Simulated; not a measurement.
## linear C chain: period, moment and channels by functional

Wanted: the relaxed geometry and the open channels of the linear C chain, by several methods.

Program: an electronic-structure code. Level of theory: DFT PBE, plane waves, PAW; relaxation of a chain's period, in the first sound run; inputs show where later runs differ. Results are calculated unless marked as measured.

This is a report of a sequence of runs, with most program output left out.

### Step 1. The starting structure

The cell holds 1 atom: 1 C. Cell: a = 7.500 Å, b = 7.500 Å, c = 1.414 Å, α = 90.0°, β = 90.0°, γ = 90.0°. Vacuum lies along a and b. The structure's axis is c.

### Step 2. The relaxed wire, level PBE, cutoff 420 eV

Band widths follow the bond lengths, so the chain is relaxed first. The atoms and the third cell vector are free; the box across stays fixed as vacuum. Moments are seeded so that a magnetic state can form if it lies lower. A Fermi-Dirac smearing is set since the result may be a metal. The pressure printed is a third of the stress's trace over the whole box, vacuum included; only the stress along the axis is relaxed.

Input file input.yaml:

```yaml
crystal:
  lattice:
    - [7.5, 0.0, 0.0]
    - [0.0, 7.5, 0.0]
    - [0.0, 0.0, 1.4136]
  atoms:
    - { symbol: C, position: [0.5, 0.5, 0.0], spin: 0.3 }
magnetization:
  spin_polarized: true
kpoints:
  mp_grid: { grid: [1, 1, 57] }
scf:
  occupations: { method: fermi_dirac, width: 0.05 }
hamiltonian:
  xc: pbe
relax:
  cell: { fix: [a, b, alpha, beta, gamma] }
  max_steps: 60
```

The run is started by

```bash
$ dft run input.yaml --threads 4 --pin off --max-ram 8192MiB --backend cpu --events-out ev --progress --plain --runs-dir out
```

It took 5.7 s on 4 threads of Arm Neoverse V1, shared host; peak memory 0.31 GiB; 19 s of CPU time.

Step by step:

| step | energy less that of the first step (eV) | largest force component (eV/Å) | pressure (GPa) | volume (Å³) |
| --- | --- | --- | --- | --- |
| 1 | 0.0000 | 0.0000 | -6.62 | 79.52 |
| 2 | -0.3864 | 0.0000 | -3.76 | 75.64 |
| 3 | -0.5166 | 0.0000 | 0.53 | 71.76 |
| 4 | -0.5183 | 0.0000 | 0.01 | 72.16 |
| 5* | -0.5170 | 0.0000 | -0.02 | 72.16 |
| 6 | -0.5170 | 0.0000 | 0.01 | 72.14 |
| 7* | -0.5170 | 0.0000 | 0.01 | 72.14 |

Relaxation steps marked * repeat the geometry before them on a plane-wave basis chosen anew for their cell, so energy and pressure can jump there.

| cell as run | before | after | change |
| --- | --- | --- | --- |
| c (Å) | 1.414 | 1.283 | -9.3 % |

Final coordinates:

```xyz
1
Lattice="7.5000 0.0000 0.0000 0.0000 7.5000 0.0000 0.0000 0.0000 1.2825" Properties=species:S:1:pos:R:3
C     3.7500    3.7500    0.0000
```

This step gave:

```yaml
energy_at_zero_smearing: -249.9572 eV
cell_length_along_the_wire: 1.283 Å
```

The cell's length comes to 1.283 Å with no moment.

### Step 3. The wire at its relaxed period, level PBE, cutoff 420 eV

This step: DFT PBE, plane waves, PAW; channels and complex bands of a perfect chain.

At the relaxed period the Bloch states of the perfect chain are found at each energy: those that move forward count the open channels, and those that decay describe how a disturbance dies away inside the wire itself. An energy step of 0.035 eV is under the 0.039 eV that the program asks for its thermal average at 300 K.

Input file input.yaml:

```yaml
crystal:
  lattice:
    - [7.5, 0.0, 0.0]
    - [0.0, 7.5, 0.0]
    - [0.0, 0.0, 1.2825155507]
  atoms:
    - { symbol: C, position: [0.5, 0.5, 0.0] }
kpoints:
  mp_grid: { grid: [1, 1, 63] }
  band_path: { path: ["Γ", Z], npoints: 60 }
scf:
  occupations: { method: fermi_dirac, width: 0.05 }
hamiltonian:
  xc: pbe
output:
  transmission:
    e_range: [-2, 2]
    de: 0.035
    kmesh: [1, 1]
    reduced_basis: true
    leads: [[0, 0]]
  dos: { projected: true, e_range: [-6, 4] }
  write_potential: true
  write_density: true
  volumetric_format: npy
  elf: true
```

It took 4 s on 4 threads; peak memory 0.34 GiB.

Numbers from this step:

```yaml
energy_at_zero_smearing: -249.9578 eV
channels_at_the_energy_nearest_the_fermi_level_one_spin: 2
conductance_of_the_lead_as_this_run_defines_it: 2.000 G₀
band_gap: 0 eV
```

The open channels of the lead, one spin stays at 2 for energy from -2 to 1.99 eV.

The slowest values at each energy, most degenerate partners merged, listed up to 1.5 1/Å. Table of Im kz of the slowest decaying states by energy, zero at the Fermi level:

| energy (eV) | decay 1 (Å⁻¹) | decay 2 (Å⁻¹) | decay 3 (Å⁻¹) | decay 4 (Å⁻¹) |
| --- | --- | --- | --- | --- |
| -2.000 | 0.866 | 1.27 | 1.47 | - |
| -1.790 | 0.867 | 1.25 | 1.45 | 1.50 |
| -1.615 | 0.868 | 1.23 | 1.43 | 1.48 |
| -1.405 | 0.869 | 1.20 | 1.41 | 1.46 |
| -1.195 | 0.870 | 1.18 | 1.39 | 1.44 |
| -0.985 | 0.870 | 1.16 | 1.37 | 1.42 |
| -0.810 | 0.869 | 1.14 | 1.36 | 1.41 |
| -0.600 | 0.868 | 1.11 | 1.33 | 1.39 |
| -0.390 | 0.867 | 1.09 | 1.31 | 1.37 |
| -0.215 | 0.865 | 1.06 | 1.30 | 1.35 |
| -0.005 | 0.863 | 1.04 | 1.27 | 1.33 |
| 0.205 | 0.860 | 1.01 | 1.25 | 1.31 |
| 0.415 | 0.857 | 0.980 | 1.23 | 1.29 |
| 0.590 | 0.854 | 0.955 | 1.21 | 1.27 |
| 0.800 | 0.850 | 0.925 | 1.19 | 1.25 |
| 1.010 | 0.846 | 0.894 | 1.17 | 1.22 |
| 1.185 | 0.841 | 0.867 | 1.15 | 1.20 |
| 1.395 | 0.834 | 0.836 | 1.12 | 1.18 |
| 1.605 | 0.799 | 0.830 | 1.10 | 1.16 |
| 1.815 | 0.762 | 0.824 | 1.07 | 1.13 |

Electronic bands along the path, in eV, zero at the Fermi level:

| point | band 2 | band 3 | band 4 | band 5 | band 6 |
| --- | --- | --- | --- | --- | --- |
| Γ | -5.43 | -5.43 | 3.95 | 6.19 | 6.68 |
| halfway | -0.11 | -0.11 | 9.20 | 11.90 | 12.33 |
| Z | 8.47 | 11.03 | 11.03 | 22.74 | 22.74 |

Valence density in the ca plane at fractional y = 0.500, with atoms of C within 0.2 Å of it. It is the smooth field of the valence electrons, not physical close to the nuclei.

Values in e/Å³, 24 rows by 7 columns, each cell a mean:
```
0.0 0.0 0.0 0.0 0.0 0.0 0.0
0.0 0.0 0.0 0.0 0.0 0.0 0.0
0.0 0.0 0.0 0.0 0.0 0.0 0.0
0.0 0.0 0.0 0.0 0.0 0.0 0.0
0.0 0.0 0.0 0.0 0.0 0.0 0.0
0.0 0.0 0.0 0.0 0.0 0.0 0.0
0.0 0.0 0.0 0.0 0.0 0.0 0.0
0.1 0.1 0.1 0.1 0.1 0.1 0.1
0.3 0.3 0.3 0.2 0.2 0.3 0.3
0.7 0.7 0.7 0.7 0.7 0.7 0.7
1.5 1.6 1.6 1.6 1.6 1.6 1.6
1.8 2.0 2.3 2.3 2.3 2.3 2.0
1.7 1.8 1.9 1.9 1.9 1.9 1.8
1.0 1.1 1.0 1.0 1.0 1.0 1.1
0.4 0.4 0.4 0.4 0.4 0.4 0.4
0.1 0.1 0.1 0.1 0.1 0.1 0.1
0.0 0.0 0.0 0.0 0.0 0.0 0.0
0.0 0.0 0.0 0.0 0.0 0.0 0.0
0.0 0.0 0.0 0.0 0.0 0.0 0.0
0.0 0.0 0.0 0.0 0.0 0.0 0.0
0.0 0.0 0.0 0.0 0.0 0.0 0.0
0.0 0.0 0.0 0.0 0.0 0.0 0.0
0.0 0.0 0.0 0.0 0.0 0.0 0.0
0.0 0.0 0.0 0.0 0.0 0.0 0.0
```
Columns run along c (1.3 Å), rows up along a (7.5 Å). Atoms in or near the plane, at fractional coordinates: C at (0.00, 0.50).

Electrostatic potential energy in the ca plane at fractional y = 0.500, with atoms of C within 0.2 Å of it. With pseudopotentials it is smooth inside the atoms' cores, unlike the true potential.

Values in eV, 24 rows by 7 columns, each cell a mean:
```
  1   1   1   1   1   1   1
  1   1   1   1   1   1   1
  1   1   1   1   1   1   1
  1   1   1   1   1   1   1
  1   1   1   1   1   1   1
  1   1   1   1   1   1   1
  1   1   1   1   1   1   1
  0   0   0   0   0   0   0
 -4  -3  -2  -2  -2  -2  -3
-19 -17 -11  -8  -8 -11 -17
-59 -55 -39 -24 -24 -39 -55
-75 -75 -60 -39 -39 -60 -75
-69 -67 -49 -30 -30 -49 -67
-34 -30 -20 -13 -13 -20 -30
 -6  -6  -4  -3  -3  -4  -6
 -1  -1   0   0   0   0  -1
  1   1   1   1   1   1   1
  1   1   1   1   1   1   1
  1   1   1   1   1   1   1
  1   1   1   1   1   1   1
  1   1   1   1   1   1   1
  1   1   1   1   1   1   1
  1   1   1   1   1   1   1
  1   1   1   1   1   1   1
```
Columns run along c (1.3 Å; values clipped at the 3rd and 97th percentile), rows up along a (7.5 Å). Atoms in or near the plane, at fractional coordinates: C at (0.00, 0.50).

ELF in the ca plane at fractional y = 0.500, with atoms of C within 0.2 Å of it. It is the smooth field of the valence electrons, not physical close to the nuclei.

Ten even steps from '0' (0.00) to '9' (0.87), each cell a mean:
```
0000000
0000000
0000000
0000000
0000000
0000000
2221122
4444444
6677776
7789987
3589985
0179971
1389983
6789987
7778877
5555555
2222222
1111111
0000000
0000000
0000000
0000000
0000000
0000000
```
Columns run along c (1.3 Å), rows up along a (7.5 Å). Atoms in or near the plane, at fractional coordinates: C at (0.00, 0.50).

By hand: the program gives 2.7549 × 10^14 S/m² over the cell's cross-section of 56.25 Å² = 5.625 × 10^-19 m², so one cell conducts 1.550 × 10^-4 S. Divided by G0 = 2e²/h = 7.748 × 10^-5 S this is 2.00 G0, a resistance of 6.45 kΩ.

At the computed energy nearest the Fermi level there are 2 channels a spin, and the thermal average gives 2.00 G₀.

### Step 4. Relaxing the period, cutoff 500 eV

This step: DFT r2SCAN, plane waves, PAW; relaxation of a chain's period.

The relaxation is repeated under another functional. r2SCAN also reads the kinetic-energy density; it often gives larger moments and wider gaps than PBE, at a higher cost. Against the first PBE run of this kind, the cutoff is 500 eV against 420.

Input file input.yaml:

```yaml
crystal:
  lattice:
    - [7.5, 0.0, 0.0]
    - [0.0, 7.5, 0.0]
    - [0.0, 0.0, 1.4136]
  atoms:
    - { symbol: C, position: [0.5, 0.5, 0.0], spin: 0.3 }
magnetization:
  spin_polarized: true
kpoints:
  mp_grid: { grid: [1, 1, 57] }
scf:
  occupations: { method: fermi_dirac, width: 0.05 }
hamiltonian:
  xc: r2scan
relax:
  cell: { fix: [a, b, alpha, beta, gamma] }
  max_steps: 60
```

Run time: 14 s. Hardware: 4 threads; peak memory 0.53 GiB.

Relaxation path:

| step | energy less that of the first step (eV) | largest force component (eV/Å) | pressure (GPa) | volume (Å³) |
| --- | --- | --- | --- | --- |
| 1 | 0.0000 | 0.0000 | -7.20 | 79.52 |
| 2 | -0.4283 | 0.0000 | -4.37 | 75.64 |
| 3 | -0.6006 | 0.0000 | -0.07 | 71.76 |
| 4 | -0.6007 | 0.0000 | 0.01 | 71.70 |
| 5* | -0.6001 | 0.0000 | 0.02 | 71.70 |

Relaxation steps marked * repeat the geometry before them on a plane-wave basis chosen anew for their cell, so energy and pressure can jump there.

| cell as run | before | after | change |
| --- | --- | --- | --- |
| c (Å) | 1.414 | 1.275 | -9.8 % |

Final coordinates:

```
C
1.0
     7.50000    0.00000    0.00000
     0.00000    7.50000    0.00000
     0.00000    0.00000    1.27465
C
1
Direct
  0.50000 0.50000 0.00000
```

The cell's length comes to 1.275 Å, -0.6 % against the first run, with no moment.

The cell shrank by 9.8 % in its periodic edges.

### Step 5. The perfect wire, level r2SCAN, cutoff 500 eV

This step: DFT r2SCAN, plane waves, PAW; channels and complex bands of a perfect chain.

The channels are counted again under r2SCAN, at the period that it gave. Its window is narrower, to save time.

Input file input.yaml:

```yaml
crystal:
  lattice:
    - [7.5, 0.0, 0.0]
    - [0.0, 7.5, 0.0]
    - [0.0, 0.0, 1.2746544694]
  atoms:
    - { symbol: C, position: [0.5, 0.5, 0.0] }
kpoints:
  mp_grid: { grid: [1, 1, 63] }
  band_path: { path: ["Γ", Z], npoints: 60 }
scf:
  occupations: { method: fermi_dirac, width: 0.05 }
hamiltonian:
  xc: r2scan
output:
  transmission:
    e_range: [-0.7, 0.7]
    de: 0.035
    kmesh: [1, 1]
    reduced_basis: true
    leads: [[0, 0]]
  dos: { projected: true, e_range: [-6, 4] }
```

The job ended after 4.5 s (4 threads; peak memory 0.47 GiB; 14 s of CPU time).

At the computed energy nearest the Fermi level there are 2 channels a spin, and the thermal average gives 2.00 G₀.

### Step 6. The relaxed wire

This step: DFT RPBE, plane waves, PAW; relaxation of a chain's period.

The relaxation is repeated under another functional. RPBE strengthens the exchange enhancement and tends to longer, weaker bonds than PBE.

Input file input.yaml:

```yaml
crystal:
  lattice:
    - [7.5, 0.0, 0.0]
    - [0.0, 7.5, 0.0]
    - [0.0, 0.0, 1.4136]
  atoms:
    - { symbol: C, position: [0.5, 0.5, 0.0], spin: 0.3 }
magnetization:
  spin_polarized: true
kpoints:
  mp_grid: { grid: [1, 1, 57] }
scf:
  occupations: { method: fermi_dirac, width: 0.05 }
hamiltonian:
  xc: rpbe
relax:
  cell: { fix: [a, b, alpha, beta, gamma] }
  max_steps: 60
```

It took 5.3 s on 4 threads; peak memory 0.31 GiB.

Relaxation path:

| step | energy less that of the first step (eV) | largest force component (eV/Å) | pressure (GPa) | volume (Å³) |
| --- | --- | --- | --- | --- |
| 1 | 0.0000 | 0.0000 | -6.38 | 79.52 |
| 2 | -0.3680 | 0.0000 | -3.50 | 75.64 |
| 3 | -0.4773 | 0.0000 | 0.84 | 71.76 |
| 4 | -0.4818 | 0.0000 | 0.01 | 72.39 |
| 5* | -0.4807 | 0.0000 | -0.01 | 72.39 |
| 6 | -0.4807 | 0.0000 | 0.01 | 72.38 |
| 7* | -0.4807 | 0.0000 | 0.01 | 72.38 |

Relaxation steps marked * repeat the geometry before them on a plane-wave basis chosen anew for their cell, so energy and pressure can jump there.

| cell as run | before | after | change |
| --- | --- | --- | --- |
| c (Å) | 1.414 | 1.287 | -9.0 % |

The relaxed structure:

```
C
1.0
     7.50000    0.00000    0.00000
     0.00000    7.50000    0.00000
     0.00000    0.00000    1.28673
C
1
Direct
  0.50000 0.50000 0.00000
```

The cell's length comes to 1.287 Å, +0.3 % against the first run, with no moment.

The cell shrank by 9.0 % in its periodic edges.

### Step 7. The perfect wire, level RPBE, cutoff 420 eV

This step: DFT RPBE, plane waves, PAW; channels and complex bands of a perfect chain.

The channels are counted again under RPBE, at the period that it gave.

Input file input.yaml:

```yaml
crystal:
  lattice:
    - [7.5, 0.0, 0.0]
    - [0.0, 7.5, 0.0]
    - [0.0, 0.0, 1.2867277183]
  atoms:
    - { symbol: C, position: [0.5, 0.5, 0.0] }
kpoints:
  mp_grid: { grid: [1, 1, 63] }
  band_path: { path: ["Γ", Z], npoints: 60 }
scf:
  occupations: { method: fermi_dirac, width: 0.05 }
hamiltonian:
  xc: rpbe
output:
  transmission:
    e_range: [-2, 2]
    de: 0.035
    kmesh: [1, 1]
    reduced_basis: true
    leads: [[0, 0]]
  dos: { projected: true, e_range: [-6, 4] }
```

Elapsed: 3.8 s, on 4 threads; peak memory 0.34 GiB; 13 s of CPU time.

The open channels of the lead, one spin stays at 2 for energy from -2 to 1.99 eV.

At the computed energy nearest the Fermi level there are 2 channels a spin, and the thermal average gives 2.00 G₀.

### Step 8. Relaxing the period

This step: DFT PBEsol, plane waves, PAW; relaxation of a chain's period.

The relaxation is repeated under another functional. PBEsol weakens PBE's gradient terms and usually lands between LDA and PBE.

Input file input.yaml:

```yaml
crystal:
  lattice:
    - [7.5, 0.0, 0.0]
    - [0.0, 7.5, 0.0]
    - [0.0, 0.0, 1.4136]
  atoms:
    - { symbol: C, position: [0.5, 0.5, 0.0], spin: 0.3 }
magnetization:
  spin_polarized: true
kpoints:
  mp_grid: { grid: [1, 1, 57] }
scf:
  occupations: { method: fermi_dirac, width: 0.05 }
hamiltonian:
  xc: pbesol
relax:
  cell: { fix: [a, b, alpha, beta, gamma] }
  max_steps: 60
```

Wall time 5.2 s (4 threads); peak memory 0.31 GiB; 19 s of CPU time.

The steps of the relaxation:

| step | energy less that of the first step (eV) | largest force component (eV/Å) | pressure (GPa) | volume (Å³) |
| --- | --- | --- | --- | --- |
| 1 | 0.0000 | 0.0000 | -6.72 | 79.52 |
| 2 | -0.3937 | 0.0000 | -3.86 | 75.64 |
| 3 | -0.5312 | 0.0000 | 0.43 | 71.76 |
| 4 | -0.5323 | 0.0000 | 0.01 | 72.08 |
| 5* | -0.5309 | 0.0000 | -0.01 | 72.08 |
| 6 | -0.5309 | 0.0000 | 0.01 | 72.06 |
| 7* | -0.5309 | 0.0000 | 0.01 | 72.06 |

Relaxation steps marked * repeat the geometry before them on a plane-wave basis chosen anew for their cell, so energy and pressure can jump there.

| cell as run | before | after | change |
| --- | --- | --- | --- |
| c (Å) | 1.414 | 1.281 | -9.4 % |

Final coordinates:

```xyz
1
Lattice="7.5000 0.0000 0.0000 0.0000 7.5000 0.0000 0.0000 0.0000 1.2811" Properties=species:S:1:pos:R:3
C     3.7500    3.7500    0.0000
```

The cell's length comes to 1.281 Å, -0.1 % against the first run, with no moment.

The cell shrank by 9.4 % in its periodic edges.

### Step 9. The wire at its relaxed period, level PBEsol, cutoff 420 eV

This step: DFT PBEsol, plane waves, PAW; channels and complex bands of a perfect chain.

The channels are counted again under PBEsol, at the period that it gave.

Input file input.yaml:

```yaml
crystal:
  lattice:
    - [7.5, 0.0, 0.0]
    - [0.0, 7.5, 0.0]
    - [0.0, 0.0, 1.2811296275]
  atoms:
    - { symbol: C, position: [0.5, 0.5, 0.0] }
kpoints:
  mp_grid: { grid: [1, 1, 63] }
  band_path: { path: ["Γ", Z], npoints: 60 }
scf:
  occupations: { method: fermi_dirac, width: 0.05 }
hamiltonian:
  xc: pbesol
output:
  transmission:
    e_range: [-2, 2]
    de: 0.035
    kmesh: [1, 1]
    reduced_basis: true
    leads: [[0, 0]]
  dos: { projected: true, e_range: [-6, 4] }
```

It took 3.9 s on 4 threads; peak memory 0.34 GiB.

The open channels of the lead, one spin stays at 2 for energy from -2 to 1.99 eV.

At the computed energy nearest the Fermi level there are 2 channels a spin, and the thermal average gives 2.00 G₀.

### Step 10. Comparing the runs

Times are for 4 threads of Arm Neoverse V1, shared host. The runs compared:

| no. | level | conductance of the lead as this run defines it (G₀) | time | memory (GiB) |
| --- | --- | --- | --- | --- |
| 1 | PBE | 2.000 | 4 s | 0.34 |
| 2 | r2SCAN | 2.000 | 4.5 s | 0.47 |
| 3 | RPBE | 2.000 | 3.8 s | 0.34 |
| 4 | PBEsol | 2.000 | 3.9 s | 0.34 |

### Step 11. Relaxing the period, cutoff 1115.67 eV

This step: DFT PBE, plane waves, norm-conserving; relaxation of a chain's period.

The same functional on other atomic datasets tests how far the result hangs on the treatment of the cores. Against the first PBE run of this kind, the cutoff is 1115.67 eV against 420.

Input file input.yaml:

```yaml
crystal:
  lattice:
    - [7.5, 0.0, 0.0]
    - [0.0, 7.5, 0.0]
    - [0.0, 0.0, 1.4136]
  atoms:
    - { symbol: C, position: [0.5, 0.5, 0.0], spin: 0.3 }
magnetization:
  spin_polarized: true
kpoints:
  mp_grid: { grid: [1, 1, 57] }
scf:
  occupations: { method: fermi_dirac, width: 0.05 }
hamiltonian:
  xc: pbe
  pseudopotentials: { kind: nc }
relax:
  cell: { fix: [a, b, alpha, beta, gamma] }
  max_steps: 60
```

Run time: 11 s. Hardware: 4 threads; peak memory 0.53 GiB.

The cell's length comes to 1.282 Å, -0.0 % against the first run, with no moment.

### Step 12. The relaxed wire

This step: DFT PBE, plane waves, PAW; relaxation of a chain's period.

No moment formed, so a run without spin should agree; this checks it and saves time.

input.yaml, the sections that differ from step 11:

```yaml
crystal:
  lattice:
    - [7.5, 0.0, 0.0]
    - [0.0, 7.5, 0.0]
    - [0.0, 0.0, 1.4136]
  atoms:
    - { symbol: C, position: [0.5, 0.5, 0.0] }
hamiltonian:
  xc: pbe
# kpoints, scf, relax: as in step 11
# magnetization: removed
```

It took 2.3 s on 4 threads; peak memory 0.3 GiB.

The cell's length comes to 1.283 Å, -0.0 % against the first run, with spin left out.

### Step 13. Side by side

Times are for 4 threads of Arm Neoverse V1, shared host. The runs compared:

| no. | level | cell length along the wire (Å) | time | memory (GiB) |
| --- | --- | --- | --- | --- |
| 1 | PBE | 1.283 | 5.7 s | 0.31 |
| 2 | r2SCAN | 1.275 | 14 s | 0.53 |
| 3 | RPBE | 1.287 | 5.3 s | 0.31 |
| 4 | PBEsol | 1.281 | 5.2 s | 0.31 |
| 5 | PBE, NC files | 1.282 | 11 s | 0.53 |
| 6 | PBE, no spin | 1.283 | 2.3 s | 0.3 |

[end of part 1 of 2]

[Logs are printed without paths, hosts, clocks, repeated set-up lines and the standing remarks that a program may print on its own settings, such as how far it seeks lower states.]

[Hosts, paths, dates, database ids (printed as entryN), source tags and the programs' standing remarks are cut or masked in the printed files.]
